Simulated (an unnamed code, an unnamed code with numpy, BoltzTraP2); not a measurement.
# Carriers in LuCuSe2 (invented, CuAu-ordered zincblende type), part 2 of 2

Aim: where do the bands of LuCuSe2 (invented, CuAu-ordered zincblende type) have their extrema, how heavy are electrons and holes, and what Seebeck coefficient follows?

unnamed code; DFT PBEsol, scalar-relativistic, plane waves, PAW.

So far, gap on the ground-state mesh (eV): step 2 (a first look on a coarse mesh) 0.582; step 3 (rough relaxation) 1.04; step 4 (relaxing the structure) 1.05; step 5 (tighter thresholds) 1.05; step 9 (curvature at the band edges) 1.05.

## Step 10: Boltzmann transport at constant relaxation time

Boltzmann transport with one relaxation time: doping only moves the chemical potential, and τ drops out of the Seebeck and Hall coefficients.

This step: DFT PBEsol, scalar-relativistic, plane waves, PAW (unnamed code with numpy post-processing).

This step gave:

* hole density-of-states mass at 300 K: 2.08 m_e, all valleys
* electron density-of-states mass at 300 K: 0.23 m_e, all valleys; rough where light
* gap used: 1.054 eV

Rigid bands, constant relaxation time; rows that the mesh does not resolve are left out; y agrees with x. Transport, by row, the first 40 of 47 rows:

| T (K) | doping (cm^-3, + holes) | mu - E_VBM (eV) | S x (uV/K) | S z (uV/K) | sigma/tau x (1/(Ω m s)) | sigma/tau z (1/(Ω m s)) | kappa_e/tau x (W/(m K s)) | kappa_e/tau z (W/(m K s)) | S² sigma/tau x (W/(m K² s)) | S² sigma/tau z (W/(m K² s)) | R_H, B along z (cm³/C) | Lorenz number (1e-8 V²/K²) | conductivity mass (m_e) | minority/majority carriers | mean S with tau ~ 1/DOS (uV/K) |
| --- | --- | --- | --- | --- | --- | --- | --- | --- | --- | --- | --- | --- | --- | --- | --- |
| 300 | -1.00e21 | 1.63 | -40.5 | -53.5 | 3.36e19 | 4.85e19 | 2.55e14 | 3.51e14 | 5.52e10 | 1.39e11 | -0.00457 | 2.48 | 0.731 | 3.10e-29 | 24.2 |
| 300 | -3.00e20 | 1.523 | -35.3 | -51.4 | 1.85e19 | 2.06e19 | 1.51e14 | 1.80e14 | 2.31e10 | 5.43e10 | -0.0155 | 2.78 | 0.44 | 6.50e-27 | 58 |
| 300 | -1.00e20 | 1.345 | -33.5 | -41.5 | 9.26e18 | 8.32e18 | 6.61e13 | 6.01e13 | 1.04e10 | 1.43e10 | -0.0559 | 2.39 | 0.315 | 1.90e-23 | -10.7 |
| 300 | -3.00e19 | 1.194 | -69.7 | -77.8 | 3.46e18 | 2.63e18 | 2.30e13 | 1.79e13 | 1.68e10 | 1.59e10 | -0.203 | 2.23 | 0.266 | 2.20e-20 | -41.5 |
| 300 | -3.00e18 | 1.065 | -214 | -221 | 3.95e17 | 2.70e17 | 2.23e12 | 1.62e12 | 1.81e10 | 1.32e10 | -2.08 | 1.91 | 0.24 | 3.20e-17 | -170.8 |
| 300 | -1.00e18 | 1.031 | -302.8 | -309.8 | 1.33e17 | 9.01e16 | 7.34e11 | 5.27e11 | 1.22e10 | 8.65e9 | -6.24 | 1.86 | 0.237 | 3.60e-16 | -256.8 |
| 300 | -1.00e17 | 0.9685 | -498.4 | -505.4 | 1.34e16 | 9.02e15 | 7.28e10 | 5.21e10 | 3.33e9 | 2.30e9 | -62.4 | 1.84 | 0.236 | 4.00e-14 | -450.9 |
| 300 | 1.00e17 | 0.1712 | 786 | 782.2 | 2.44e15 | 1.96e15 | 1.37e10 | 1.10e10 | 1.51e9 | 1.20e9 | 56 | 1.87 | 1.23 | 4.10e-14 | 735.3 |
| 300 | 1.00e18 | 0.1116 | 587.7 | 583.8 | 2.44e16 | 1.96e16 | 1.37e11 | 1.10e11 | 8.44e9 | 6.69e9 | 5.6 | 1.87 | 1.23 | 4.10e-16 | 537 |
| 300 | 3.00e18 | 0.083 | 493.2 | 489.4 | 7.33e16 | 5.89e16 | 4.13e11 | 3.31e11 | 1.78e10 | 1.41e10 | 1.86 | 1.88 | 1.23 | 4.50e-17 | 442.6 |
| 300 | 1.00e19 | 0.051 | 390.1 | 386.5 | 2.44e17 | 1.96e17 | 1.38e12 | 1.11e12 | 3.72e10 | 2.93e10 | 0.557 | 1.88 | 1.23 | 3.90e-18 | 339.9 |
| 300 | 3.00e19 | 0.0201 | 297.4 | 294.1 | 7.33e17 | 5.86e17 | 4.20e12 | 3.35e12 | 6.49e10 | 5.07e10 | 0.184 | 1.91 | 1.24 | 4.00e-19 | 248.1 |
| 300 | 1.00e20 | -0.0192 | 200.7 | 198.3 | 2.44e18 | 1.93e18 | 1.45e13 | 1.15e13 | 9.81e10 | 7.59e10 | 0.0538 | 1.98 | 1.24 | 2.60e-20 | 154 |
| 300 | 3.00e20 | -0.0692 | 125.1 | 123.1 | 7.17e18 | 5.62e18 | 4.59e13 | 3.59e13 | 1.12e11 | 8.53e10 | 0.0175 | 2.13 | 1.27 | 1.20e-21 | 83.3 |
| 300 | 1.00e21 | -0.1604 | 68.3 | 69.8 | 2.25e19 | 1.72e19 | 1.58e14 | 1.27e14 | 1.05e11 | 8.39e10 | 0.00515 | 2.38 | 1.36 | 1.10e-23 | 22.2 |
| 600 | -1.00e21 | 1.61 | -80.8 | -100.6 | 3.31e19 | 4.69e19 | 5.46e14 | 7.38e14 | 2.16e11 | 4.75e11 | -0.00505 | 2.7 | 0.747 | 6.90e-15 | 75.3 |
| 600 | -3.00e20 | 1.478 | -71.6 | -100.5 | 1.70e19 | 1.91e19 | 3.01e14 | 3.71e14 | 8.70e10 | 1.93e11 | -0.0182 | 3.06 | 0.477 | 3.00e-13 | 37.1 |
| 600 | -1.00e20 | 1.324 | -74.4 | -94.1 | 8.67e18 | 7.96e18 | 1.28e14 | 1.34e14 | 4.80e10 | 7.06e10 | -0.0577 | 2.57 | 0.334 | 1.70e-11 | -21.9 |
| 600 | -3.00e19 | 1.174 | -128.9 | -144.9 | 3.22e18 | 2.57e18 | 3.98e13 | 3.58e13 | 5.36e10 | 5.39e10 | -0.203 | 2.14 | 0.281 | 1.10e-9 | -82.8 |
| 600 | -1.00e19 | 1.083 | -205.1 | -220 | 1.16e18 | 8.71e17 | 1.32e13 | 1.13e13 | 4.87e10 | 4.22e10 | -0.619 | 1.97 | 0.265 | 1.90e-8 | -156.3 |
| 600 | -3.00e18 | 1.007 | -301.5 | -315.8 | 3.58e17 | 2.63e17 | 3.91e12 | 3.30e12 | 3.25e10 | 2.62e10 | -2.07 | 1.89 | 0.259 | 2.70e-7 | -250.9 |
| 600 | -1.00e18 | 0.9461 | -393.9 | -408.1 | 1.20e17 | 8.79e16 | 1.30e12 | 1.09e12 | 1.86e10 | 1.46e10 | -6.22 | 1.87 | 0.258 | 2.60e-6 | -342.6 |
| 600 | -1.00e17 | 0.8252 | -591.2 | -605.3 | 1.21e16 | 8.80e15 | 1.31e11 | 1.10e11 | 4.22e9 | 3.22e9 | -62.3 | 1.89 | 0.257 | 2.70e-4 | -539.7 |
| 600 | 1.00e17 | 0.4003 | 884.5 | 883.5 | 2.30e15 | 1.81e15 | 3.72e10 | 2.87e10 | 1.80e9 | 1.41e9 | 51.8 | 2.68 | 1.32 | 2.70e-4 | 744.6 |
| 600 | 1.00e18 | 0.2812 | 689.2 | 688 | 2.29e16 | 1.80e16 | 2.79e11 | 2.18e11 | 1.09e10 | 8.54e9 | 5.24 | 2.02 | 1.32 | 2.70e-6 | 621 |
| 600 | 3.00e18 | 0.2242 | 594.7 | 593.5 | 6.87e16 | 5.41e16 | 8.33e11 | 6.54e11 | 2.43e10 | 1.91e10 | 1.75 | 2.02 | 1.32 | 3.00e-7 | 527.1 |
| 600 | 1.00e19 | 0.1614 | 491.2 | 490.1 | 2.29e17 | 1.80e17 | 2.78e12 | 2.18e12 | 5.52e10 | 4.33e10 | 0.524 | 2.02 | 1.33 | 2.70e-8 | 423.8 |
| 600 | 3.00e19 | 0.1032 | 397.5 | 396.5 | 6.85e17 | 5.39e17 | 8.35e12 | 6.55e12 | 1.08e11 | 8.48e10 | 0.174 | 2.03 | 1.33 | 2.90e-9 | 330 |
| 600 | 1.00e20 | 0.036 | 297.1 | 296.4 | 2.27e18 | 1.78e18 | 2.80e13 | 2.19e13 | 2.00e11 | 1.57e11 | 0.0519 | 2.06 | 1.34 | 2.40e-10 | 229.4 |
| 600 | 3.00e20 | -0.0342 | 211.7 | 211.6 | 6.67e18 | 5.22e18 | 8.50e13 | 6.59e13 | 2.99e11 | 2.34e11 | 0.017 | 2.12 | 1.37 | 2.00e-11 | 142.9 |
| 600 | 1.00e21 | -0.1346 | 135.8 | 136.8 | 2.06e19 | 1.62e19 | 2.80e14 | 2.09e14 | 3.81e11 | 3.03e11 | 0.00481 | 2.23 | 1.47 | 8.70e-13 | 60 |
| 900 | -1.00e21 | 1.575 | -115 | -139.7 | 3.20e19 | 4.52e19 | 8.15e14 | 1.09e15 | 4.23e11 | 8.82e11 | -0.00567 | 2.77 | 0.774 | 7.40e-10 | 66.8 |
| 900 | -3.00e20 | 1.422 | -115 | -153.3 | 1.52e19 | 1.75e19 | 4.29e14 | 5.36e14 | 2.02e11 | 4.12e11 | -0.0212 | 3.23 | 0.529 | 1.80e-8 | 13.7 |
| 900 | -1.00e20 | 1.276 | -129.7 | -165 | 7.42e18 | 7.14e18 | 1.84e14 | 2.17e14 | 1.25e11 | 1.94e11 | -0.0645 | 2.96 | 0.385 | 3.50e-7 | -45.7 |
| 900 | -3.00e19 | 1.13 | -189.7 | -219.8 | 2.76e18 | 2.36e18 | 5.81e13 | 6.41e13 | 9.94e10 | 1.14e11 | -0.215 | 2.54 | 0.322 | 7.70e-6 | -121.8 |
| 900 | -1.00e19 | 1.023 | -269.7 | -297.7 | 9.91e17 | 8.11e17 | 1.94e13 | 2.07e13 | 7.21e10 | 7.18e10 | -0.646 | 2.37 | 0.303 | 9.20e-5 | -204.7 |
| 900 | -3.00e18 | 0.9207 | -367.6 | -394.8 | 3.06e17 | 2.46e17 | 5.95e12 | 6.26e12 | 4.13e10 | 3.83e10 | -2.15 | 2.35 | 0.296 | 0.0011 | -303.6 |
| 900 | -1.00e18 | 0.8336 | -456.9 | -483.9 | 1.04e17 | 8.32e16 | 2.45e12 | 2.46e12 | 2.17e10 | 1.95e10 | -6.36 | 2.81 | 0.294 | 0.01 | -395.9 |
| 900 | -1.00e17 | 0.6921 | -498.1 | -526.4 | 1.84e16 | 1.46e16 | 3.24e12 | 2.66e12 | 4.56e9 | 4.05e9 | -33.2 | 19.8 | - | 0.4 | -547.5 |
| 900 | 1.00e17 | 0.62 | -156.3 | -185.9 | 1.01e16 | 8.01e15 | 5.45e12 | 4.40e12 | 2.47e8 | 2.77e8 | -40.4 | 60.2 | - | 0.4 | -606.4 |

Mean of the diagonal. The Seebeck coefficient by p-type doping:

```csv
p-type doping (cm^-3),300 K (μV/K),600 K (μV/K),900 K (μV/K)
1.0e17,785,884,-166
1.0e18,586,689,674
3.0e18,492,594,653
1.0e19,389,491,558
3.0e19,296,397,465
1.0e20,200,297,363
3.0e20,124,212,274
1.0e21,68.8,136,186
```

The density of states has structure finer than the step of the table below, so its rows give means over 0.1 eV, whole bins alone (the curve runs from -1.5 to 2.54 eV). Peaks (eV: height): -1.18: 7.33, -0.82: 6.14, -0.62: 7.96, 2.28: 5.54.

The density of states by energy, zero at the valence-band maximum; means over each step:

```
energy (eV)  density of states (states/eV/cell)
       -1.4                                6.16
       -1.3                                5.77
       -1.2                                6.90
       -1.1                                5.68
       -1.0                                4.44
       -0.9                                3.96
       -0.8                                4.87
       -0.7                                4.86
       -0.6                                6.90
       -0.5                                5.02
       -0.4                                4.08
       -0.3                                3.02
       -0.2                                1.38
       -0.1                               0.685
        0.0                               0.153
        0.1                                   0
        0.2                                   0
        0.3                                   0
        0.4                                   0
        0.5                                   0
        0.6                                   0
        0.7                                   0
        0.8                                   0
        0.9                                   0
        1.0                              2.5e-4
        1.1                              0.0152
        1.2                              0.0341
        1.3                              0.0516
        1.4                              0.0734
        1.5                               0.140
        1.6                               0.852
        1.7                                1.40
        1.8                                2.03
        1.9                                2.60
        2.0                                3.40
        2.1                                4.11
        2.2                                4.70
        2.3                                5.12
        2.4                                4.27
```

The hot, lightly doped rows show conduction by both carriers. Its onset is set by the gap, which a semilocal level does not get right.

Settings: bands on 14×14×10 points, 1386 star functions (5 a point), sums on 81×81×60; no shift of the gap.

The thermal density-of-states mass of electrons, 0.23 mₑ, agrees with 0.22 mₑ from the curvature and the valley count.

## Step 11: The same bands in BoltzTraP2

A public code on the same bands checks the own sums.

This step: DFT PBEsol, scalar-relativistic, plane waves, PAW; rigid bands, constant relaxation time (BoltzTraP2 26.3.1).

Run with:

```sh
btp2 -vv -n 2 interpolate -m 5 -e -0.1 -E 0.1 boltztrap.boltztrap
btp2 -vv -n 2 integrate interpolation.bt2 250:800:250
```

The job ended after 2.8 s (2 threads of AMD EPYC 9R45, shared host; peak memory 0.79 GiB; 3.1 s of CPU time).

Resolved: 1.6 or more steps of the interpolation mesh to the thermal or Fermi wavevector, and some 400 points in the thermal shell; interpolated between the rows of .condtens and .halltens to the stated doping; y agrees with x. Transport, by row:

```csv
T (K),"doping (cm^-3, + holes)",mu - E_VBM (eV),S x (uV/K),S z (uV/K),sigma/tau x (1/(Ω m s)),sigma/tau z (1/(Ω m s)),kappa_e/tau x (W/(m K s)),kappa_e/tau z (W/(m K s)),"R_H xyz, B along z (cm³/C)",resolved by the mesh
250,-1.00e21,1.632,-31.5,-38.7,3.29e19,4.79e19,2.18e14,3.10e14,-0.00489,yes
250,-3.00e20,1.53,-35.1,-44.3,1.82e19,1.91e19,1.27e14,1.60e14,-0.015,no
250,-1.00e20,1.347,-21.9,-62.1,9.14e18,7.35e18,5.90e13,5.39e13,-0.0572,no
250,-3.00e19,1.197,-65.9,-61,3.76e18,2.57e18,1.67e13,1.61e13,-0.188,no
250,-1.00e19,1.12,-95.2,-124.1,1.28e18,8.53e17,7.18e12,4.57e12,-0.612,no
250,-1.00e18,1.044,-291.1,-285,1.42e17,8.88e16,4.90e11,4.49e11,-5.95,no
250,1.00e18,0.0879,560,557.9,2.48e16,1.95e16,1.17e11,9.34e10,5.86,yes
250,1.00e19,0.0371,363.3,361.5,2.48e17,1.94e17,1.18e12,9.37e11,0.58,yes
250,3.00e19,0.0106,272.1,270.8,7.42e17,5.80e17,3.56e12,2.82e12,0.189,yes
250,1.00e20,-0.0246,178.2,178.3,2.47e18,1.92e18,1.21e13,9.53e12,0.0534,no
250,3.00e20,-0.0718,105.4,105.4,7.18e18,5.63e18,3.93e13,2.99e13,0.0174,no
250,1.00e21,-0.1631,57.4,58,2.26e19,1.72e19,1.33e14,1.06e14,0.00521,yes
500,-1.00e21,1.618,-67.9,-84.7,3.33e19,4.77e19,4.47e14,6.07e14,-0.00492,yes
500,-3.00e20,1.494,-57.7,-83.5,1.75e19,1.95e19,2.55e14,3.12e14,-0.0175,yes
500,-1.00e20,1.335,-60.5,-77.6,9.00e18,8.06e18,1.08e14,1.08e14,-0.056,no
500,-3.00e19,1.184,-109.7,-124.4,3.32e18,2.59e18,3.41e13,2.88e13,-0.202,no
500,-1.00e19,1.097,-180.4,-197.7,1.20e18,8.67e17,1.17e13,8.99e12,-0.616,no
500,-1.00e18,0.9788,-367.2,-383.9,1.27e17,8.69e16,1.11e12,8.68e11,-6.09,no
500,1.00e18,0.2216,658.5,658.8,2.36e16,1.84e16,2.33e11,1.85e11,5.36,yes
500,1.00e19,0.1216,460.8,461,2.36e17,1.84e17,2.34e12,1.85e12,0.535,yes
500,3.00e19,0.0725,367.4,367.7,7.06e17,5.50e17,7.06e12,5.57e12,0.178,yes
500,1.00e20,0.0147,267.8,268.4,2.34e18,1.82e18,2.38e13,1.88e13,0.0527,yes
500,3.00e20,-0.0485,184.7,185.5,6.85e18,5.34e18,7.31e13,5.77e13,0.0173,yes
500,1.00e21,-0.145,114.6,117.6,2.12e19,1.66e19,2.44e14,1.92e14,0.00495,yes
750,-1.00e21,1.594,-98.4,-120.8,3.26e19,4.62e19,6.88e14,9.25e14,-0.00537,yes
750,-3.00e20,1.451,-92,-126.4,1.62e19,1.84e19,3.71e14,4.61e14,-0.0197,yes
750,-1.00e20,1.304,-101.5,-129,8.11e18,7.59e18,1.58e14,1.78e14,-0.0603,no
750,-3.00e19,1.157,-157.9,-181.1,3.02e18,2.48e18,4.92e13,4.87e13,-0.207,no
750,-1.00e19,1.057,-235.8,-259,1.09e18,8.43e17,1.63e13,1.53e13,-0.623,yes
750,-1.00e18,0.8944,-425.9,-449.1,1.14e17,8.49e16,1.63e12,1.49e12,-6.22,yes
750,1.00e18,0.3781,722.9,721.8,2.18e16,1.70e16,4.34e11,3.17e11,5.01,yes
750,1.00e19,0.2288,528.3,526.9,2.17e17,1.69e17,3.36e12,2.43e12,0.508,yes
750,3.00e19,0.1566,434.5,433,6.50e17,5.07e17,1.01e13,7.26e12,0.169,yes
750,1.00e20,0.0748,333.4,331.9,2.15e18,1.68e18,3.35e13,2.41e13,0.0504,yes
750,3.00e20,-0.0069,246.2,244.3,6.31e18,4.92e18,1.00e14,7.11e13,0.0165,yes
750,1.00e21,-0.1158,164.6,161,1.96e19,1.54e19,3.20e14,2.16e14,0.00461,yes
```

## Step 12: Results

```yaml
gap: 1.054 eV, indirect
valence_band_maximum: Z
conduction_band_minimum: Γ
electron_masses_m: 0.192, 0.192, 0.295
hole_masses_along_100_from_the_top_branch_down_m: 2.59, 0.568
hole_masses_along_001_from_the_top_branch_down_m: 1.34, 1.34
seebeck_coefficient_at_300_k_p_type_1e19_cm_minus3_x_y_z: 390, 390, 386 µV/K
```

**Reading.** LuCuSe2 (invented, CuAu-ordered zincblende type) has an indirect gap of 1.05 eV at this level, from Z to Γ, with conductivity masses of 0.22 mₑ (from the curvature) for electrons and 1.2 mₑ (thermal average) for holes. The conduction valley is anisotropic: its heaviest mass is 1.5 times its lightest. The valence top is 2-fold degenerate, so holes have several branches whose masses depend on direction. At 1e20 cm⁻³ and 300 K the power factor over τ is larger for holes, by a factor of 7.8; equal relaxation times are assumed, which favours heavy bands. At low doping and high temperature, carriers excited across this gap cut the Seebeck coefficient and raise the Lorenz number. Between 1e17 and 1e18 cm⁻³ the Seebeck coefficient of holes falls by 198 µV/K, the (k/e) ln 10 = 198 µV/K a decade of a non-degenerate gas. The Lorenz number goes from 1.87 there (1.86 for one parabolic band at constant τ) to 2.38 at 1e21 cm⁻³, near the degenerate limit of 2.44, in 1e-8 V²/K². Semilocal functionals usually give gaps that are too small, and light masses that are too light along with them. Spin–orbit coupling is left out, which can shift and split bands of the heavier elements. The structure was built on a prototype and is not known to exist; its stability against other structures was not tested.

[Launcher and loader lines and one remark on files are left out of these logs.]

[Logs are printed without paths, hosts, clocks, repeated set-up lines and the standing remarks that a program may print on its own settings, such as how far it seeks lower states.]

[Hosts, paths, dates, database ids (printed as entryN), source tags and the programs' standing remarks are cut or masked in the printed files.]
